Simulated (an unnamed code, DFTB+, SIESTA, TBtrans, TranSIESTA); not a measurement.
# Transport through 1,3-propanediamine between two C chains (relaxed at zero bias, lead layers held), part 3 of 6

A study of how the conductance of 1,3-propanediamine between two C chains (relaxed at zero bias, lead layers held) changes with the level of theory. The current runs along the third cell vector; the first and last atoms are layers of the leads.

SIESTA 5.4.2, the unnamed code, TranSIESTA 5.4.2, TBtrans 5.4.2 and DFTB+ 25.1 with libNEGF; PBE, numerical atomic orbitals (DZP), PseudoDojo norm-conserving files converted to PSML; other levels are named step by step (the session's first sound run).

So far, transmission at the Fermi level: step 3 (the same cell by plane waves) 0.00163.

## Step 5: Self-consistent junction, 0 V

This step: PBE, numerical atomic orbitals (DZP), PseudoDojo norm-conserving files converted to PSML; open system by non-equilibrium Green functions (TranSIESTA 5.4.2).

System of this step: 1,3-propanediamine between two C chains as built, then relaxed. The cell holds 31 atoms: 19 C, 10 H and 2 N. Cell: a = 9.000 Å, b = 9.000 Å, c = 26.731 Å, α = 90.0°, β = 90.0°, γ = 90.0°. Regions: left electrode layer, 6 atoms (6 C); scattering region, 19 atoms (7 C, 10 H and 2 N); right electrode layer, 6 atoms (6 C). Vacuum lies along a and b. The structure's axis is c.

Now the junction itself. A periodic cycle gives a start, then the density is found from Green functions with open boundaries, summed on a complex contour that starts below the deepest valence shell.

Contents of DEV.fdf:

```
SystemLabel DEV
NumberOfAtoms 31
NumberOfSpecies 3
%block ChemicalSpeciesLabel
  1 6 C
  2 1 H
  3 7 N
%endblock ChemicalSpeciesLabel
LatticeConstant 1.0 Ang
%block LatticeVectors
  9.000000 0.000000 0.000000
  0.000000 9.000000 0.000000
  0.000000 0.000000 26.731309
%endblock LatticeVectors
AtomicCoordinatesFormat Ang
%block AtomicCoordinatesAndAtomicSpecies
  4.500000 4.500000 0.640000 1
  4.500000 4.500000 1.920000 1
  4.500000 4.500000 3.200000 1
  4.500000 4.500000 4.480000 1
  4.500000 4.500000 5.760000 1
  4.500000 4.500000 7.040000 1
  4.492383 4.500000 8.365675 1
  4.986108 4.500002 9.610213 1
  3.319245 3.666856 10.730536 2
  3.319240 5.333135 10.730538 2
  3.950218 4.499997 10.782458 3
  5.385513 3.610777 12.010026 2
  5.385510 5.389221 12.010027 2
  4.714790 4.499997 12.082946 1
  3.181029 3.598960 13.365654 2
  3.846481 4.499995 13.365648 1
  3.181025 5.401026 13.365654 2
  4.714781 4.499997 14.648359 1
  5.385511 5.389219 14.721283 2
  5.385511 3.610775 14.721285 2
  3.950228 4.499997 15.948838 3
  3.319235 5.333142 16.000771 2
  3.319237 3.666854 16.000774 2
  4.986171 4.500002 17.121036 1
  4.492351 4.500000 18.365738 1
  4.500000 4.500000 19.691309 1
  4.500000 4.500000 20.971309 1
  4.500000 4.500000 22.251309 1
  4.500000 4.500000 23.531309 1
  4.500000 4.500000 24.811309 1
  4.500000 4.500000 26.091309 1
%endblock AtomicCoordinatesAndAtomicSpecies
XC.Functional GGA
XC.Authors PBE
PAO.BasisSize DZP
PAO.EnergyShift 0.01 Ry
PAO.SplitNorm 0.15
Mesh.Cutoff 300 Ry
ElectronicTemperature 300 K
Spin non-polarized
MaxSCFIterations 200
SCF.MustConverge true
SCF.DM.Tolerance 0.002
SCF.H.Tolerance 0.03 eV
TS.SCF.DM.Tolerance 0.0001
TS.SCF.H.Tolerance 2.205e-04 Ry
SCF.Mixer.Method Pulay
SCF.Mixer.Weight 0.1
SCF.Mixer.History 10
WriteMullikenPop 1
%block kgrid.MonkhorstPack
  1 0 0 0.0
  0 1 0 0.0
  0 0 6 0.0
%endblock kgrid.MonkhorstPack
%block TS.Elecs
  Left
  Right
%endblock TS.Elecs
%block TS.Elec.Left
  HS ELEC.TSHS
  DM-init bulk
  chemical-potential Left
  semi-inf-direction -A3
  electrode-position 1
  bulk true
  Eta 0.0001 eV
  Out-of-core true
  tbt.Out-of-core false
%endblock TS.Elec.Left
%block TS.Elec.Right
  HS ELEC.TSHS
  DM-init bulk
  chemical-potential Right
  semi-inf-direction +A3
  electrode-position end -1
  bulk true
  Eta 0.0001 eV
  Out-of-core true
  tbt.Out-of-core false
%endblock TS.Elec.Right
%block TS.ChemPots
  Left
  Right
%endblock TS.ChemPots
%block TS.ChemPot.Left
  mu V/2
  contour.eq
    begin
      C-Left
      T-Left
    end
%endblock TS.ChemPot.Left
%block TS.Contour.C-Left
  part circle
  from -40.0 eV + V/2 to -10 kT + V/2
  points 25
  method g-legendre
%endblock TS.Contour.C-Left
%block TS.Contour.T-Left
  part tail
  from prev to inf
  points 10
  method g-fermi
%endblock TS.Contour.T-Left
%block TS.ChemPot.Right
  mu -V/2
  contour.eq
    begin
      C-Right
      T-Right
    end
%endblock TS.ChemPot.Right
%block TS.Contour.C-Right
  part circle
  from -40.0 eV - V/2 to -10 kT - V/2
  points 25
  method g-legendre
%endblock TS.Contour.C-Right
%block TS.Contour.T-Right
  part tail
  from prev to inf
  points 10
  method g-fermi
%endblock TS.Contour.T-Right
TS.Elecs.Neglect.Principal true
TS.Contours.Eq.Pole 2.5 eV
%block TS.Contours.nEq
  neq
%endblock TS.Contours.nEq
%block TS.Contour.nEq.neq
  part line
  from -|V|/2 - 5 kT to |V|/2 + 5 kT
  delta 0.02 eV
  method mid-rule
%endblock TS.Contour.nEq.neq
SaveElectrostaticPotential true
DM.UseSaveDM true
SolutionMethod transiesta
TS.Voltage 0 eV
TS.SCF.dQ.Converge false
TS.Contours.nEq.Eta 0.005 eV
```

Run with:

```bash
OMP_NUM_THREADS=1 mpirun -n 2 siesta DEV.fdf > dzp.scf0.out
```

What it wrote:

```text
[set-up: chosen lines alone; mixer, timer, moment and ruler lines and repeats of a warning are left out throughout]
                           *  WELCOME TO SIESTA  *
reinit: Reading from file DEV.fdf
reinit: System Label: DEV
# WARNING: This information might be incomplete!
siesta: System type = chain
initatomlists: Number of atoms, orbitals, and projectors:     31   323   218
redata: Spin configuration                          = none
redata: Mesh Cutoff                                 =   300.0000 Ry
redata: Max. number of SCF Iter                     =      200
Total number of electrons:    96.000000
siesta: k-grid: Number of k-points = 4
ts: Voltage                                         =    0.0000 Volts
ts: Electronic temperature                          =  300.000000 K
ts: Solution method                                 =    BTD
ts:           >> Electrodes <<
ts: >> Left
ts:   Semi-infinite direction for electrode         = negative wrt. E3
ts:   Chemical shift                                =    0.000000 eV
ts:   Electronic temperature                        =  300.000000 K
ts:   Bulk H, S in electrode region                 =    T
ts: >> Right
ts:   Semi-infinite direction for electrode         = positive wrt. E3
ts:   Chemical shift                                =    0.000000 eV
ts:   Electronic temperature                        =  300.000000 K
ts:   Bulk H, S in electrode region                 =    T
ts:            >> Residual contour <<
ts:    Number of poles                              =   16
ts:          >> Equilibrium contour <<
 Left principal cell is perfect!
 Right principal cell is perfect!
Attempting to read DM, EDM from TSDE file... Failed...
Attempting to read DM from file... Failed...
transiesta: Initialization run using siesta
InitMesh: MESH = 96 x 96 x 288 = 2654208
InitMesh: Mesh cutoff (required, used) =   300.000   314.456 Ry
[...]
iscf     Eharris(eV)        E_KS(eV)     FreeEng(eV)     dDmax    Ef(eV) dHmax(eV)
   scf:    1    -3807.648905    -3798.955959    -3798.955960  1.938470 -5.741123 12.454999
   scf:    2    -3807.596581    -3805.133600    -3805.133600  0.123674 -5.802579  4.659731
   scf:    3    -3807.793164    -3806.523242    -3806.523242  0.048319 -5.552330  3.397747
   scf:    4    -3809.753571    -3808.543687    -3808.543687  0.142585 -4.841942  1.343410
   scf:    5    -3808.826647    -3808.731842    -3808.731842  0.026834 -4.654585  0.531231
   scf:    6    -3808.678682    -3808.737593    -3808.737593  0.036951 -4.535698  1.059948
   scf:    7    -3808.795825    -3808.772815    -3808.772815  0.011762 -4.530964  0.483832
   scf:    8    -3808.784698    -3808.779935    -3808.779935  0.004610 -4.525355  0.198019
   scf:    9    -3808.782585    -3808.781544    -3808.781544  0.002337 -4.528359  0.058624
   scf:   10    -3808.781674    -3808.781761    -3808.781762  0.001662 -4.531168  0.043084
   scf:   11    -3808.781958    -3808.781866    -3808.781867  0.001120 -4.536254  0.018921
SCF Convergence by DM+H criterion
max |DM_out - DM_in|         :     0.0011197167
max |H_out - H_in|      (eV) :     0.0189211489
SCF cycle converged after 11 iterations
[...]
*  WELCOME TO TRANSIESTA  *
[...]
transiesta: Initializing bulk DM in electrodes.
[...]
transiesta: Charge distribution, target =     96.00000
Total charge                  [Q]  :     95.67966
Device                        [D]  :     46.19508
Left                          [E1] :    22.36501
Left                 / device [C1] :     1.55970
Right                         [E2] :    22.36501
Right                / device [C2] :     1.55986
Other                         [O]  :      1.63499
Excess charge                [dQ]  : -3.20340E-01
ts-q:         D        E1        C1        E2        C2         dQ
ts-q:    46.194    22.365     1.593    22.365     1.593 -0.256E+00
[...]
iscf     Eharris(eV)        E_KS(eV)     FreeEng(eV)     dDmax    Ef(eV) dHmax(eV)
ts-scf:    1    -5034.179869    -5033.859000    -5033.859000  0.162152 -4.536254  1.001675
ts-q:    46.364    22.365     1.657    22.365     1.657  0.422E-01
ts-scf:    2    -5042.811298    -5038.398155    -5038.398155  0.144894 -4.536254  1.368651
ts-q:    46.262    22.365     1.638    22.365     1.638 -0.972E-01
ts-scf:    3    -5034.666276    -5036.604267    -5036.604267  0.060188 -4.536254  0.516758
ts-q:    46.158    22.365     1.619    22.365     1.619 -0.240E+00
ts-scf:    4    -5033.116057    -5034.946035    -5034.946035  0.062247 -4.536254  0.253182
ts-q:    46.223    22.365     1.639    22.365     1.639 -0.134E+00
ts-scf:    5    -5038.715454    -5036.803889    -5036.803889  0.058686 -4.536254  0.571261
ts-q:    46.166    22.365     1.627    22.365     1.628 -0.214E+00
ts-scf:    6    -5034.461699    -5035.677800    -5035.677800  0.032822 -4.536254  0.073186
ts-q:    46.152    22.365     1.625    22.365     1.622 -0.235E+00
ts-scf:    7    -5035.030713    -5035.365250    -5035.365250  0.012987 -4.536254  0.200139
ts-q:    46.148    22.365     1.622    22.365     1.623 -0.242E+00
ts-scf:    8    -5035.144063    -5035.258201    -5035.258201  0.006783 -4.536254  0.169546
ts-q:    46.214    22.365     1.637    22.365     1.637 -0.148E+00
ts-scf:    9    -5037.863553    -5036.530491    -5036.530491  0.033377 -4.536254  0.450512
ts-q:    46.149    22.365     1.622    22.365     1.622 -0.241E+00
ts-scf:   10    -5033.747275    -5035.193633    -5035.193633  0.035492 -4.536254  0.169664
ts-q:    46.157    22.365     1.625    22.365     1.625 -0.228E+00
ts-scf:   11    -5035.633676    -5035.407718    -5035.407718  0.006210 -4.536254  0.086662
ts-q:    46.160    22.365     1.625    22.365     1.625 -0.225E+00
ts-scf:   12    -5035.438177    -5035.421565    -5035.421565  0.002834 -4.536254  0.068512
ts-q:    46.168    22.365     1.627    22.365     1.627 -0.213E+00
ts-scf:   13    -5035.812264    -5035.611373    -5035.611373  0.005418 -4.536254  0.019642
ts-q:    46.166    22.365     1.626    22.365     1.626 -0.216E+00
ts-scf:   14    -5035.508614    -5035.561567    -5035.561567  0.001406 -4.536254  0.004167
ts-q:    46.166    22.365     1.626    22.365     1.626 -0.216E+00
ts-scf:   15    -5035.579988    -5035.570494    -5035.570494  0.000229 -4.536254  0.000155
ts-q:    46.166    22.365     1.626    22.365     1.626 -0.216E+00
ts-scf:   16    -5035.570771    -5035.570625    -5035.570625  0.000007 -4.536254  0.000076
SCF Convergence by DM+H criterion
max |DM_out - DM_in|         :     0.0000067643
max |H_out - H_in|      (eV) :     0.0000761944
     Q(TS) - Q(dev)          :    -0.2157146075
SCF cycle converged after 16 iterations
[...]
siesta: E_KS(eV) =            -3807.6557
[...]
Max    2.033801    constrained
[...]
Max    0.631630    constrained
[...]
transiesta: Charge distribution, target =     96.00000
Total charge                  [Q]  :     95.78429
Device                        [D]  :     46.16645
Left                          [E1] :    22.36501
Left                 / device [C1] :     1.62637
Right                         [E2] :    22.36501
Right                / device [C2] :     1.62645
Other                         [O]  :      1.63499
Excess charge                [dQ]  : -2.15715E-01
[...]
siesta: Final energy (eV):
siesta:  Band Struct. =   -1339.904722
siesta:       Kinetic =    2599.874550
siesta:       Hartree =    5397.694452
siesta:         Edftu =       0.000000
siesta:       Eso     =       0.000000
siesta:    Ext. field =       0.000000
siesta:         Exch. =   -1235.037234
siesta:         Corr. =    -110.336640
siesta:     Bulk bias =       0.000000
siesta:   Exch.-corr. =   -1345.373875
siesta:  Ion-electron =  -13248.827956
siesta:       Ion-ion =    2788.977119
siesta:       Ekinion =       0.000000
siesta: D3 dispersion =       0.000000
siesta:         Total =   -3807.655709
ts:         E-dN  =       0.000000
ts:     Band Stru =    -743.567302
ts:       Kinetic =    1309.528202
ts:      Ion-elec =  -13186.396523
ts:         Total =   -5035.570625
siesta:         Fermi =      -4.536254
siesta: Atomic forces (eV/Ang):
siesta:      1   -0.000132   -0.000000    0.019276
siesta:      2   -0.000232   -0.000000    0.048156
siesta:      3   -0.000715   -0.000000    0.027401
siesta:      4    0.006009    0.000000   -0.140528
siesta:      5    0.087030    0.000000   -0.146779
siesta:      6    0.157469    0.000001    2.033801
siesta:      7   -0.202744   -0.000002    0.618573
siesta:      8   -0.201173   -0.000001    0.039502
siesta:      9    0.048866    0.011480   -0.024197
siesta:     10    0.048879   -0.011496   -0.024192
siesta:     11    0.135118    0.000013   -0.087146
siesta:     12   -0.018387   -0.011093    0.045377
siesta:     13   -0.018409    0.011059    0.045380
siesta:     14    0.014922    0.000040    0.029888
siesta:     15   -0.045842    0.020710   -0.000041
siesta:     16   -0.022216   -0.000022    0.000108
siesta:     17   -0.045855   -0.020689   -0.000042
siesta:     18    0.015365   -0.000018   -0.030112
siesta:     19   -0.018490    0.010959   -0.045413
siesta:     20   -0.018486   -0.010954   -0.045421
siesta:     21    0.133971    0.000098    0.087670
siesta:     22    0.049218   -0.011895    0.024135
siesta:     23    0.049166    0.011812    0.024137
siesta:     24   -0.203951   -0.000004   -0.030536
siesta:     25   -0.200042   -0.000002   -0.631630
siesta:     26    0.157771    0.000001   -2.030457
siesta:     27    0.087122    0.000000    0.147367
siesta:     28    0.006015    0.000000    0.140503
siesta:     29   -0.000714   -0.000000   -0.027361
siesta:     30   -0.000232   -0.000000   -0.048091
siesta:     31   -0.000132   -0.000000   -0.019207
siesta: ----------------------------------------
siesta:    Tot   -0.000832   -0.000004    0.000121
[...]
WARNING: BASIS_ENTHALPY and BASIS_HARRIS_ENTHALPY files are deprecated. They will be removed in future releases.
[...]
Mulliken Atomic Populations:
Atom #   charge [q] valence [e]  Species
     1    -0.000000    4.000000  C
     2     0.000000    4.000000  C
     3     0.000005    3.999995  C
     4    -0.001176    4.001176  C
     5    -0.027568    4.027568  C
     6     0.033048    3.966952  C
     7    -0.091086    4.091086  C
     8    -0.373578    4.373578  C
     9    -0.077204    1.077204  H
    10    -0.077204    1.077204  H
    11     0.635747    4.364253  N
    12    -0.145027    1.145027  H
    13    -0.145027    1.145027  H
    14     0.369323    3.630677  C
    15    -0.176654    1.176654  H
    16     0.368572    3.631428  C
    17    -0.176654    1.176654  H
    18     0.369315    3.630685  C
    19    -0.145028    1.145028  H
    20    -0.145028    1.145028  H
    21     0.635738    4.364262  N
    22    -0.077198    1.077198  H
    23    -0.077198    1.077198  H
    24    -0.373603    4.373603  C
    25    -0.091070    4.091070  C
    26     0.032984    3.967016  C
    27    -0.027546    4.027546  C
    28    -0.001176    4.001176  C
    29     0.000005    3.999995  C
    30    -0.000000    4.000000  C
    31     0.000000    4.000000  C
--------------------
 Total     0.215715
[...]
dhscf: Vacuum level (max, mean) =   -0.104330   -0.859597 eV
[...]
Job completed
Job completed
```

Numbers from this step:

```yaml
orbitals: 323
excess_charge_of_the_open_region: -0.216 e
```

The open region is not held to a fixed charge; it ends 0.22 electron under neutrality, which is much: levels can be shifted.

## Step 6: Transmission at zero bias, case PBE, DZP

This step: PBE, numerical atomic orbitals (DZP), PseudoDojo norm-conserving files converted to PSML; open system by non-equilibrium Green functions (TBtrans 5.4.2).

With the Hamiltonian fixed, the transmission follows on an energy grid along the real axis; no further self-consistency is needed.

Contents of TBT.fdf:

```
TS.Voltage 0 eV
%block TBT.k
  1 0 0 0.0
  0 1 0 0.0
  0 0 1 0.0
%endblock TBT.k
%block TBT.Contour.line
  from -2.0125 eV to 2.0125 eV
  delta 0.025 eV
  method mid-rule
%endblock TBT.Contour.line
TBT.T.Bulk true
TBT.DOS.Gf true
TBT.T.Eig 3
TBT.Elecs.Eta 0.0001 eV
TBT.DOS.A true
TBT.Current.Orb true
%include DEV.fdf
```

Run with:

```bash
OMP_NUM_THREADS=1 mpirun -n 2 tbtrans TBT.fdf > dzp.tbt0.out
```

What it wrote:

```text
[set-up: chosen lines alone; mixer, timer, moment and ruler lines and repeats of a warning are left out throughout]
                           *  WELCOME TO TBtrans  *
reinit: Reading from file TBT.fdf
reinit: System Label: DEV
tbt: Number of transport k-points = 1
tbt: Electronic temperature (reference)             =  300.0000 K
tbt: No applied bias
tbt:           >> Electrodes <<
tbt: >> Left
tbt:   Chemical shift                               =    0.000000 eV
tbt:   Electronic temperature                       =  300.000000 K
tbt:   Electrode self-energy imaginary Eta          =  0.1000E-03 eV
tbt: >> Right
tbt:   Chemical shift                               =    0.000000 eV
tbt:   Electronic temperature                       =  300.000000 K
tbt:   Electrode self-energy imaginary Eta          =  0.1000E-03 eV
ts:              >> TBtrans contour <<
 Left principal cell is perfect!
 Right principal cell is perfect!
Region (19): [A]-device
  [ 7 -- 25 ]
  [ 1 -- 6 ]
  [ 7 -- 14 ]
  [ 26 -- 31 ]
  [ 18 -- 25 ]
Region (3): [TRI] device region
tbt: Estimated file size of DEV.TBT.nc: 13.845 MB
[...]
Currents (ensure entire Fermi function window):
Left -> Right, V [V] / I [A]:  0.00000     V /  0.00000     A
Left -> Right, V [V] / P [W]:  0.00000     V /  0.00000     W
```

Hardware: 2 MPI ranks.

Numbers from this step:

```yaml
transmission_at_the_fermi_level: 0.002088
open_channels_of_the_lead: 2.000
conductance: 0.002088 G₀
thermopower: 3.038 μV/K
```

One spin. Transmission against energy, zero at the Fermi level:

| energy (eV) | transmission |
| --- | --- |
| -2.000 | 2.5e-4 |
| -1.900 | 4.1e-4 |
| -1.800 | 6.2e-4 |
| -1.700 | 8.4e-4 |
| -1.600 | 0.00107 |
| -1.500 | 0.00130 |
| -1.400 | 0.00153 |
| -1.300 | 0.00173 |
| -1.200 | 0.00192 |
| -1.100 | 0.00208 |
| -1.000 | 0.00220 |
| -0.900 | 0.00230 |
| -0.800 | 0.00237 |
| -0.700 | 0.00241 |
| -0.600 | 0.00242 |
| -0.500 | 0.00240 |
| -0.400 | 0.00237 |
| -0.300 | 0.00232 |
| -0.200 | 0.00225 |
| -0.100 | 0.00217 |
| 0.000 | 0.00209 |
| 0.100 | 0.00200 |
| 0.200 | 0.00191 |
| 0.300 | 0.00182 |
| 0.400 | 0.00173 |
| 0.500 | 0.00165 |
| 0.600 | 0.00157 |
| 0.700 | 0.00150 |
| 0.800 | 0.00143 |
| 0.900 | 0.00137 |
| 1.000 | 0.00131 |
| 1.100 | 0.00126 |
| 1.200 | 0.00121 |
| 1.300 | 0.00116 |
| 1.400 | 0.00111 |
| 1.500 | 0.00106 |
| 1.600 | 0.00101 |
| 1.700 | 9.4e-4 |
| 1.800 | 8.7e-4 |
| 1.900 | 8.5e-4 |
| 2.000 | 9.9e-4 |

Mulliken DOS an atom, one spin over height of the atomic layer and energy from the Fermi level.

Ten even steps from '_' (0.001 states/eV) to '@' (0.334 states/eV), each cell a mean:
```
::--..______..--::
::--..______..--::
::--__________--::
::--__________--::
----__________----
--==__________==--
--==__________==--
--==__________==--
::==__________==::
::++__________++::
::++__________++::
::++__________++::
::**__________**::
::**__________**::
..##__________##..
..##__________##..
..%%__________%%..
..%%__________%%..
..@@__________@@..
..@@__________@@..
..@@__________@@..
::@@__________@@::
```
Columns: height of the atomic layer (Å) from 8.37 to 18.4 (not evenly spaced); rows upwards: energy from the Fermi level (eV) from -2 to 2.

One spin. The open channels of the lead stays at 2.00 for energy from -2 to 2 eV.

One spin; device region. Table of density of states, device by energy, zero at the Fermi level; read off at these points:

| energy (eV) | density of states, device (states/eV) |
| --- | --- |
| -2.0 | 0.912 |
| -1.8 | 0.865 |
| -1.6 | 0.825 |
| -1.4 | 0.793 |
| -1.2 | 0.767 |
| -1.0 | 0.747 |
| -0.8 | 0.732 |
| -0.6 | 0.719 |
| -0.4 | 0.707 |
| -0.2 | 0.696 |
| 0.0 | 0.686 |
| 0.2 | 0.676 |
| 0.4 | 0.666 |
| 0.6 | 0.659 |
| 0.8 | 0.653 |
| 1.0 | 0.652 |
| 1.2 | 0.657 |
| 1.4 | 0.670 |
| 1.6 | 0.699 |
| 1.8 | 0.757 |
| 2.0 | 0.876 |

The eigenchannel transmission by energy, zero at the Fermi level:

| energy (eV) | channel 1 | channel 2 |
| --- | --- | --- |
| -2.000 | 2.0e-4 | 5.0e-5 |
| -1.800 | 5.6e-4 | 5.7e-5 |
| -1.600 | 0.00101 | 6.4e-5 |
| -1.400 | 0.00146 | 7.1e-5 |
| -1.200 | 0.00184 | 8.0e-5 |
| -1.000 | 0.00212 | 8.9e-5 |
| -0.800 | 0.00227 | 1.0e-4 |
| -0.600 | 0.00231 | 1.1e-4 |
| -0.400 | 0.00224 | 1.3e-4 |
| -0.200 | 0.00210 | 1.5e-4 |
| 0.000 | 0.00192 | 1.7e-4 |
| 0.200 | 0.00172 | 1.9e-4 |
| 0.400 | 0.00151 | 2.2e-4 |
| 0.600 | 0.00131 | 2.6e-4 |
| 0.800 | 0.00113 | 3.0e-4 |
| 1.000 | 9.5e-4 | 3.6e-4 |
| 1.200 | 7.9e-4 | 4.2e-4 |
| 1.400 | 6.1e-4 | 5.1e-4 |
| 1.600 | 6.2e-4 | 3.9e-4 |
| 1.800 | 7.5e-4 | 1.2e-4 |
| 2.000 | 9.2e-4 | 7.1e-5 |

The conductance is 0.00209 G0. The largest eigenchannels at the Fermi level pass 0.0019 and 1.7e-4. The thermopower is positive, since T(E) falls through the Fermi level. By hand: With G0 = 2e²/h = 77.48 µS, G = 0.00209 × 77.48 µS = 0.162 µS, a resistance of 6.18 MΩ. Mott's formula S = −(π²k²T/3e) d ln T/dE has the factor 7.33 µV/K × eV at 300 K; T(−0.05 eV) = 0.002131 and T(+0.05 eV) = 0.002044 give a slope of -0.416 per eV and S ≈ 3.05 µV/K, against 3.04 from the full integral.

(Continued in part 4 of 6.)

[Logs are printed without paths, hosts, clocks, repeated set-up lines and the standing remarks that a program may print on its own settings, such as how far it seeks lower states.]

[Hosts, paths, dates, database ids (printed as entryN), source tags and the programs' standing remarks are cut or masked in the printed files.]

[The hand estimate by Mott's formula is printed only where it lies within 25 % of the full integral.]
